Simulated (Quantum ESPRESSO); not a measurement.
## O K-edge XANES of TiO2 (Anatase, I4_1/amd)

What does one-electron theory with a core hole give for the O K edge of TiO2 (Anatase, I4_1/amd)?

Main program and level: Quantum ESPRESSO 7.5; X-ray absorption near-edge structure, plane-wave PAW PBE, one-electron final states by a Lanczos continued fraction.

**1. Starting point**

Symmetry: I4_1/amd, No. 141, tetragonal system. Conventional cell: a = 3.784 Å, b = 3.784 Å, c = 9.515 Å, α = 90.00°, β = 90.00°, γ = 90.00°. Ti has 6 O at 1.93 to 1.98 Å nearest. Nearest to O lie 3 Ti at 1.93 to 1.98 Å. Farther neighbours and most contacts between anions are not listed.

**2. The field without a hole**

A plain self-consistent run shows whether there is a gap, which decides the set-up of the core-hole run.

File scf.in:

```
&control
   calculation='scf', prefix='x', pseudo_dir='../pp', outdir='tmp', tprnfor=.true.
/
&system
   ibrav=0, nat=6, ntyp=3, nbnd=29
   ecutwfc=52, ecutrho=560
   occupations='smearing', smearing='mv', degauss=0.015
/
&electrons
   conv_thr=6.0e-08, electron_maxstep=120
   mixing_beta=0.5
/
ATOMIC_SPECIES
Ti 1.0 Ti.pbe-spn-kjpaw.UPF
O3 1.0 O.pbe-n-kjpaw.UPF
O 1.0 O.pbe-n-kjpaw.UPF
CELL_PARAMETERS angstrom
  -1.89210000 1.89210000 4.75730000
  1.89210000 -1.89210000 4.75730000
  1.89210000 1.89210000 -4.75730000
ATOMIC_POSITIONS crystal
Ti   0.75000000 0.25000000 0.50000000
Ti   0.00000000 0.00000000 0.00000000
O3   0.79190000 0.79190000 0.00000000
O    0.54190000 0.04190000 0.50000000
O    0.95810000 0.45810000 0.50000000
O    0.20810000 0.20810000 0.00000000
K_POINTS automatic
10 10 10 0 0 0
```

File Ti.pbe-spn-kjpaw.ld1.in:

```
&input
   title='Ti', zed=22., rel=1, iswitch=3, dft='PBE',
   config='[Ar] 4s2 4p0 3d2'
/
&inputp
   file_pseudopw='Ti.pbe-spn-kjpaw.UPF', author='',
   lpaw=.true.,
   pseudotype=3,
   lloc=-1,
   rcloc=1.6,
   which_augfun='PSQ',
   rmatch_augfun_nc=.true.,
   nlcc=.true.,
   new_core_ps=.true.,
   rcore=0.8,
   tm=.true.,
   lgipaw_reconstruction=.true., use_paw_as_gipaw=.true.
/
6
3S  1  0  2.00  0.00  0.85  1.30  0.0
4S  2  0  2.00  0.00  0.85  1.30  0.0
3P  2  1  6.00  0.00  0.80  1.60  0.0
4P  3  1  0.00  4.00  0.80  1.60  0.0
3D  3  2  2.00  0.00  0.80  1.50  0.0
3D  3  2  0.00  0.05  0.80  1.50  0.0
```

File O.pbe-n-kjpaw.ld1.in:

```
&input
   title='O', zed=8., rel=1, iswitch=3, dft='PBE',
   config='[He] 2s2 2p4'
/
&inputp
   file_pseudopw='O.pbe-n-kjpaw.UPF', author='',
   lpaw=.true.,
   pseudotype=3,
   lloc=-1,
   rcloc=1.1,
   which_augfun='PSQ',
   rmatch_augfun_nc=.true.,
   nlcc=.true.,
   new_core_ps=.true.,
   rcore=0.7,
   tm=.true.,
   lgipaw_reconstruction=.true., use_paw_as_gipaw=.true.
/
4
2S  1  0  2.00  0.00  1.00  1.30  0.0
2S  1  0  0.00  1.00  1.00  1.30  0.0
2P  2  1  4.00  0.00  0.90  1.35  0.0
2P  2  1  0.00  0.05  0.90  1.35  0.0
```

Run with:

```console
> OMP_NUM_THREADS=1 mpirun --oversubscribe --bind-to none -np 8 pw.x -nk 8 -in scf.in > scf.out
```

What it wrote:

```text
     [... banner and references ...]
using ibrav=0 with symmetry is DISCOURAGED, use correct ibrav instead

     G-vector sticks info
     --------------------

     Using Slab Decomposition

     bravais-lattice index     =            0
     lattice parameter (alat)  =      10.3145  a.u.
     unit-cell volume          =     459.7326 (a.u.)^3
     number of atoms/cell      =            6
     number of atomic types    =            3
     number of electrons       =        48.00
     number of Kohn-Sham states=           29
     kinetic-energy cutoff     =      52.0000  Ry
     charge density cutoff     =     560.0000  Ry
     scf convergence threshold =      6.0E-08
     mixing beta               =       0.5000
     number of iterations used =            8  plain     mixing
     Exchange-correlation= SLA  PW   PBX  PBC
                           (   1   4   3   4   0   0   0)

     celldm(1)=  10.314510  celldm(2)=   0.000000  celldm(3)=   0.000000
     celldm(4)=   0.000000  celldm(5)=   0.000000  celldm(6)=   0.000000

     crystal axes: (cart. coord. in units of alat)
               a(1) = (  -0.346653   0.346653   0.871587 )
               a(2) = (   0.346653  -0.346653   0.871587 )
               a(3) = (   0.346653   0.346653  -0.871587 )

     reciprocal axes: (cart. coord. in units 2 pi/alat)
               b(1) = (  0.000000  1.442367  0.573666 )
               b(2) = (  1.442367  0.000000  0.573666 )
               b(3) = (  1.442367  1.442367  0.000000 )

     PseudoPot. #1 for Ti:     Pseudo is Projector augmented-wave + core cor, Zval = 12.0

     ../pp/O.pbe-n-kjpaw.UPF
     Pseudo is Projector augmented-wave + core cor, Zval =  6.0
     Shape of augmentation charge: PSQ
     Using radial grid of 1095 points,  4 beta functions with:
                l(1) =   0
                l(2) =   0
                l(3) =   1
                l(4) =   1
     Q(r) pseudized with 0 coefficients

     ../pp/O.pbe-n-kjpaw.UPF
     Pseudo is Projector augmented-wave + core cor, Zval =  6.0
     Shape of augmentation charge: PSQ
     Using radial grid of 1095 points,  4 beta functions with:
                l(1) =   0
                l(2) =   0
                l(3) =   1
                l(4) =   1
     Q(r) pseudized with 0 coefficients

     atomic species   valence    mass     pseudopotential
     Ti               12.00     1.00000     Ti( 1.00)
     O3                6.00     1.00000     O ( 1.00)
     O                 6.00     1.00000     O ( 1.00)

      4 Sym. Ops. (no inversion) found

   Cartesian axes

     site n.     atom                  positions (alat units)
         1        Ti     tau(   1) = (   0.0000000   0.3466525   0.4357936  )
         2        Ti     tau(   2) = (   0.0000000   0.0000000   0.0000000  )
         3        O3     tau(   3) = (   0.0000000  -0.0000000   1.3804197  )
         4        O      tau(   4) = (  -0.0000000   0.3466525   0.0730390  )
         5        O      tau(   5) = (   0.0000000   0.3466525   0.7985481  )
         6        O      tau(   6) = (  -0.0000000   0.0000000   0.3627546  )

     number of k points=   171  Marzari-Vanderbilt smearing, width (Ry)=  0.0150

     Number of k-points >= 100: set verbosity='high' to print them.

     Dense  grid:   102851 G-vectors     FFT dimensions: (  80,  80,  80)

     Smooth grid:    23341 G-vectors     FFT dimensions: (  48,  48,  48)

     Initial potential from superposition of free atoms

     starting charge      47.9970, renormalised to      48.0000
     Starting wfcs are   36 randomized atomic wfcs
     Checking if some PAW data can be deallocated...

     per-process dynamical memory:   109.7 Mb

     Self-consistent Calculation

     iteration #  1     ecut=    52.00 Ry     beta= 0.50
     Davidson diagonalization with overlap
     ethr =  1.00E-02,  avg # of iterations =  2.0

     total energy              =    -533.42398946 Ry
     estimated scf accuracy    <       3.04178599 Ry

     iteration #  2     ecut=    52.00 Ry     beta= 0.50
     Davidson diagonalization with overlap
     ethr =  6.34E-03,  avg # of iterations =  5.8

     total energy              =    -532.76510819 Ry
     estimated scf accuracy    <       8.71874899 Ry

     iteration #  3     ecut=    52.00 Ry     beta= 0.50
     Davidson diagonalization with overlap
     ethr =  6.34E-03,  avg # of iterations =  1.8

     total energy              =    -534.64945880 Ry
     estimated scf accuracy    <       0.13263549 Ry

     iteration #  4     ecut=    52.00 Ry     beta= 0.50
     Davidson diagonalization with overlap
     ethr =  2.76E-04,  avg # of iterations =  8.5

     total energy              =    -534.76365662 Ry
     estimated scf accuracy    <       0.19813778 Ry

     iteration #  5     ecut=    52.00 Ry     beta= 0.50
     Davidson diagonalization with overlap
     ethr =  2.76E-04,  avg # of iterations =  4.3

     total energy              =    -534.80663629 Ry
     estimated scf accuracy    <       0.00466129 Ry

[...]
c_bands:  1 eigenvalues not converged
     c_bands:  3 eigenvalues not converged
[...]
total energy              =    -534.81674897 Ry
[...]
iteration # 17     ecut=    52.00 Ry     beta= 0.50
     Davidson diagonalization with overlap
     ethr =  5.47E-10,  avg # of iterations =  1.4

     total energy              =    -534.81674892 Ry
     estimated scf accuracy    <       0.00000032 Ry

     iteration # 18     ecut=    52.00 Ry     beta= 0.50
     Davidson diagonalization with overlap
     ethr =  5.47E-10,  avg # of iterations =  2.0

     total energy              =    -534.81674888 Ry
     estimated scf accuracy    <       0.00000011 Ry

     iteration # 19     ecut=    52.00 Ry     beta= 0.50
     Davidson diagonalization with overlap
     ethr =  2.37E-10,  avg # of iterations =  6.7

     End of self-consistent calculation

     Number of k-points >= 100: set verbosity='high' to print the bands.

     the Fermi energy is     8.6716 ev

!    total energy              =    -534.81674891 Ry
     total all-electron energy =     -4018.050130 Ry
     estimated scf accuracy    <       0.00000005 Ry
     smearing contrib. (-TS)   =      -0.00000000 Ry
     internal energy E=F+TS    =    -534.81674891 Ry

     The total energy is F=E-TS. E is the sum of the following terms:
     one-electron contribution =    -156.17719667 Ry
     hartree contribution      =     101.54074950 Ry
     xc contribution           =     -66.95365866 Ry
     ewald contribution        =    -244.17686934 Ry
     one-center paw contrib.   =    -169.04977374 Ry

     convergence has been achieved in  19 iterations

     Forces acting on atoms (cartesian axes, Ry/au):

     atom    1 type  1   force =    -0.00000000   -0.00000000   -0.00000046
     atom    2 type  1   force =    -0.00000000   -0.00000000    0.00000046
     atom    3 type  2   force =     0.00000000   -0.00000000   -0.00514979
     atom    4 type  3   force =    -0.00000000   -0.00000000   -0.00515123
     atom    5 type  3   force =    -0.00000000   -0.00000000    0.00515065
     atom    6 type  3   force =     0.00000000   -0.00000000    0.00515036

     Total force =     0.010301     Total SCF correction =     0.000085

     XML data file, charge density, pseudopotentials, collected wavefunctions

=------------------------------------------------------------------------------=
   JOB DONE.
=------------------------------------------------------------------------------=
```

Run time: 4.1 min. Hardware: 8 MPI ranks of Arm Neoverse N1, shared host; peak memory 0.21 GiB.

Absorbing atoms carry a label of their own (element plus a letter or digit), as the spectrum program needs them as separate species.

The mesh shows a gap of 2.13 eV, so the hole is first treated in a charged cell, without the excited electron.

**3. Spectrum without a core hole, O atom 3**

Without a hole the spectrum is the empty density of states of the right symmetry on the absorber, weighted by matrix elements. It needs only the small cell and serves as the baseline.

The absorber has 2 Ti at 1.93 Å and 1 Ti at 1.98 Å (distorted T-shaped, site symmetry 2mm).

File xspectra.in:

```
&input_xspectra
   calculation='xanes_dipole', edge='K'
   prefix='x', outdir='tmp', xiabs=2, xe0=8.3958
   xonly_plot=.false., x_save_file='xanes.sav'
   xniter=3000, xcheck_conv=20, xerror=0.005
   xcoordcrys=.false., xepsilon(1)=1, xepsilon(2)=0, xepsilon(3)=0
/
&plot
   xnepoint=413, xemin=-10, xemax=45, terminator=.true., cut_occ_states=.true.
   xgamma=0.4
/
&pseudos
   filecore='../O.wfc'
/
&cut_occ
   cut_desmooth=0.1, cut_stepl=0.05, cut_stepu=0.05, cut_ierror=1e-5
/
8 8 8 0 0 0
```

Run with:

```console
> OMP_NUM_THREADS=1 mpirun --oversubscribe --bind-to none -np 8 xspectra.x -nk 8 -in xspectra.in > xspectra.out
```

What it wrote:

```text
     [... banner and references ...]
Reading input_file

     calculation: xanes_dipole

     xepsilon  [cartesian coordinates]:   1.000000   0.000000   0.000000

     xonly_plot: FALSE
        => complete calculation: Lanczos + spectrum plot

     filecore (core-wavefunction file): ../O.wfc

     main plot parameters:
        cut_occ_states: TRUE
        gamma_mode:  constant
        -> using xgamma [eV]:  0.40
        xemin [eV]: -10.00
        xemax [eV]:  45.00
        xnepoint:  413
        xe0 [eV]:   8.395800 (energy zero read in input file)

[...]
Results of STEP 1 successfully written in x_save_file
     x_save_file name:
     ->  xanes.sav
     x_save_file version:  2

     ... End STEP 1 ...

     ... Begin STEP 2 ...

     The spectrum is calculated using the following parameters:
        xe0 [eV]:    8.3958
        the occupied states are elimintate from the spectrum
        xemin [eV]: -10.00
        xemax [eV]:  45.00
        xnepoint:  413
        constant broadening parameter [eV]:    0.400
        Core level energy [eV]:  -543.1
         (from electron binding energy of neutral atoms in X-ray data booklet)

     Cross-section successfully written in xanes.dat

     ... End STEP 2 ...

                                END JOB XSpectra
```

Run time: 7.3 min. Hardware: 8 MPI ranks; peak memory 0.16 GiB.

The O K spectrum, O atom 3, no core hole (energy from the lowest empty level; intensity scaled to a mean of 1 over the first 20 eV; the points at xe0, where the cut of filled states can leave a spike, are interpolated; polarised curves are means over the symmetry-equivalent atoms):

```
E (eV)  isotropic  ε ⊥ c  ε ∥ c
 -2.00       0.06   0.07   0.05
 -1.25       0.09   0.10   0.07
 -0.50       0.14   0.16   0.11
  0.25       0.33   0.38   0.23
  1.00       1.05   1.17   0.80
  1.75       1.87   2.26   1.07
  2.50       1.39   1.83   0.52
  3.25       0.95   0.91   1.03
  4.00       1.63   1.29   2.30
  4.75       2.11   1.69   2.94
  5.50       1.24   1.21   1.29
  6.25       0.46   0.42   0.53
  7.00       0.40   0.36   0.47
  7.75       0.51   0.49   0.56
  8.50       0.67   0.64   0.73
  9.25       0.89   0.85   0.97
 10.00       0.91   0.81   1.10
 10.75       0.81   0.70   1.03
 11.50       0.65   0.67   0.60
 12.25       0.68   0.70   0.66
 13.00       0.77   0.81   0.68
 13.75       0.85   0.98   0.58
 14.50       1.35   1.58   0.89
 15.25       1.76   1.99   1.29
 16.00       1.86   1.88   1.81
 16.75       1.25   1.12   1.51
 17.50       0.74   0.65   0.92
 18.25       0.56   0.50   0.68
 19.00       0.59   0.60   0.57
 19.75       0.60   0.61   0.59
 20.50       0.71   0.70   0.73
 21.25       0.91   0.90   0.94
 22.00       0.87   0.84   0.93
 22.75       0.91   0.84   1.03
 23.50       0.78   0.84   0.67
 24.25       0.79   0.85   0.65
 25.00       0.69   0.73   0.61
 25.75       0.55   0.54   0.56
 26.50       0.45   0.42   0.50
 27.25       0.44   0.41   0.51
 28.00       0.41   0.40   0.43
 28.75       0.53   0.54   0.52
 29.50       0.53   0.52   0.54
 30.25       0.52   0.48   0.59
 31.00       0.55   0.49   0.66
 31.75       0.61   0.53   0.76
```

Main maxima below 24 eV (height): 1.6 eV (1.87), 4.8 eV (2.11), 9.9 eV (0.92), 16.0 eV (1.86), 21.5 eV (0.94) and 22.6 eV (0.91). A K edge sees empty p states; the first features are O p mixed into the empty d states of the Ti neighbours, and the broad ones above probably into the cations' higher empty bands. Ti is d⁰ and octahedral here, so the pair, 3.2 eV apart, is its t₂g and e_g bands.

**4. Another broadening**

The final state's lifetime shortens with energy, so measured features broaden above the edge; the saved Lanczos coefficients are redrawn with a width that grows.

File xspectra_plot.in:

```
&input_xspectra
   calculation='xanes_dipole', edge='K'
   prefix='x', outdir='tmp', xiabs=2, xe0=8.3958
   xonly_plot=.true., x_save_file='xanes.sav'
   xniter=3000, xcheck_conv=20, xerror=0.005
   xcoordcrys=.false., xepsilon(1)=1, xepsilon(2)=0, xepsilon(3)=0
/
&plot
   xnepoint=413, xemin=-10, xemax=45, terminator=.true., cut_occ_states=.true.
   gamma_mode='variable', gamma_energy(1)=4, gamma_energy(2)=25, gamma_value(1)=0.3, gamma_value(2)=2.5
/
&pseudos
   filecore='../O.wfc'
/
&cut_occ
   cut_desmooth=0.1, cut_stepl=0.05, cut_stepu=0.05, cut_ierror=1e-5
/
8 8 8 0 0 0
```

Run with:

```console
> OMP_NUM_THREADS=1 xspectra.x -in xspectra_plot.in > xspectra_plot.out
```

What it wrote:

```text
     [... banner and references ...]
Reading input_file
     -------------------------------------------------------------------------

     calculation: xanes_dipole

     xonly_plot: TRUE
        => only the spectrum plot

     main plot parameters:
        cut_occ_states: TRUE
        gamma_mode:  variable
        -> first, constant up to point ( 4.00, 0.30) [eV]
        -> then, linear up to point (25.00, 2.50) [eV]
        -> finally, constant up to xemax
        xemin [eV]: -10.00
        xemax [eV]:  45.00
        xnepoint:  413
[...]
xemin [eV]: -10.00
        xemax [eV]:  45.00
        xnepoint:  413
        energy-dependent broadening parameter:
         -> first, constant up to point ( 4.00, 0.30) [eV]
         -> then, linear up to point (25.00, 2.50) [eV]
         -> finally, constant up to xemax
        Core level energy [eV]:  -543.1
         (from electron binding energy of neutral atoms in X-ray data booklet)

     Cross-section successfully written in xanes.dat

     -------------------------------------------------------------------------
                                END JOB XSpectra
     -------------------------------------------------------------------------
[key lines of the parts left out:]
Fermi level [eV]:   7.3300
```

Run time: 25 s. Hardware: 1 MPI rank; peak memory 0.07 GiB.

With a Lorentzian half width 0.3 eV up to 4 eV, rising linearly to 2.5 eV at 25 eV (counted from xe0, 1.1 eV below the zero used here), the maxima are 1.6 eV (2.12), 4.6 eV (2.03), 9.9 eV (0.84) and 15.5 eV (1.23).

**5. Supercell without a hole, the energy reference**

The photon energy needs a difference of total energies, so the cell and mesh of the coming hole run are first run without a hole.

File scf.in:

```
&control
   calculation='scf', prefix='x', pseudo_dir='../pp', outdir='tmp', tprnfor=.true.
/
&system
   ibrav=0, nat=12, ntyp=2, nbnd=52
   ecutwfc=52, ecutrho=560
   occupations='fixed'
/
&electrons
   conv_thr=1.2e-07, electron_maxstep=120
   mixing_beta=0.5
/
ATOMIC_SPECIES
Ti 1.0 Ti.pbe-spn-kjpaw.UPF
O 1.0 O.pbe-n-kjpaw.UPF
CELL_PARAMETERS angstrom
  3.78420000 -3.78420000 0.00000000
  3.78420000 3.78420000 0.00000000
  -1.89210000 1.89210000 4.75730000
ATOMIC_POSITIONS crystal
Ti   0.00000000 0.25000000 0.50000000
Ti   0.50000000 0.75000000 0.50000000
Ti   0.00000000 0.00000000 0.00000000
Ti   0.50000000 0.50000000 0.00000000
O    0.79190000 0.00000000 0.58380000
O    0.29190000 0.50000000 0.58380000
O    0.79190000 0.25000000 0.08380000
O    0.29190000 0.75000000 0.08380000
O    0.20810000 0.25000000 0.91620000
O    0.70810000 0.75000000 0.91620000
O    0.20810000 0.00000000 0.41620000
O    0.70810000 0.50000000 0.41620000
K_POINTS automatic
4 4 4 0 0 0
```

Run with:

```console
> OMP_NUM_THREADS=1 mpirun --oversubscribe --bind-to none -np 8 pw.x -nk 8 -in scf.in > scf.out
```

What it wrote:

```text
     [... banner and references ...]
[banner, memory and clock lines left out]
Found identity + (  0.5000  0.5000  0.0000) symmetry
     This is a supercell, fractional translations are disabled
     using ibrav=0 with symmetry is DISCOURAGED, use correct ibrav instead

     G-vector sticks info

     bravais-lattice index     =            0
     lattice parameter (alat)  =      10.1132  a.u.
     unit-cell volume          =     919.4652 (a.u.)^3
     number of atoms/cell      =           12
[...]
Forces acting on atoms (cartesian axes, Ry/au):

     atom    1 type  1   force =     0.00001515    0.00001515   -0.00000000
     atom    2 type  1   force =    -0.00001515   -0.00001515    0.00000000
     atom    3 type  1   force =     0.00000000    0.00000000    0.00000000
[...]
atom   11 type  2   force =     0.00000000    0.00000000    0.00511026
     atom   12 type  2   force =     0.00000000    0.00000000    0.00510589

     Total force =     0.014447     Total SCF correction =     0.000251

     XML data file, charge density, pseudopotentials, collected wavefunctions
[key lines of the parts left out:]
!    total energy              =   -1069.63347404 Ry
convergence has been achieved in  17 iterations
```

Elapsed: 1.9 min, on 8 MPI ranks; peak memory 0.25 GiB.

Reference energy: -109336.714 eV with the cores included.

(Part 1 of 4 ends here.)

[Banner, clock and machine lines of the logs are left out without a mark of their own.]

[Logs are printed without paths, hosts, clocks, repeated set-up lines and the standing remarks that a program may print on its own settings, such as how far it seeks lower states.]

[Hosts, paths, dates, database ids (printed as entryN), source tags and the programs' standing remarks are cut or masked in the printed files.]

[Lists of maxima count a maximum above −3 eV only where it reaches 4 % of the highest in the window and stands out from its surroundings by 2 % of it (1.5 % where it reaches 55 %); shoulders and weaker maxima are passed over, and of the rest the first, up to two pre-edge ones and the few strongest are named.]
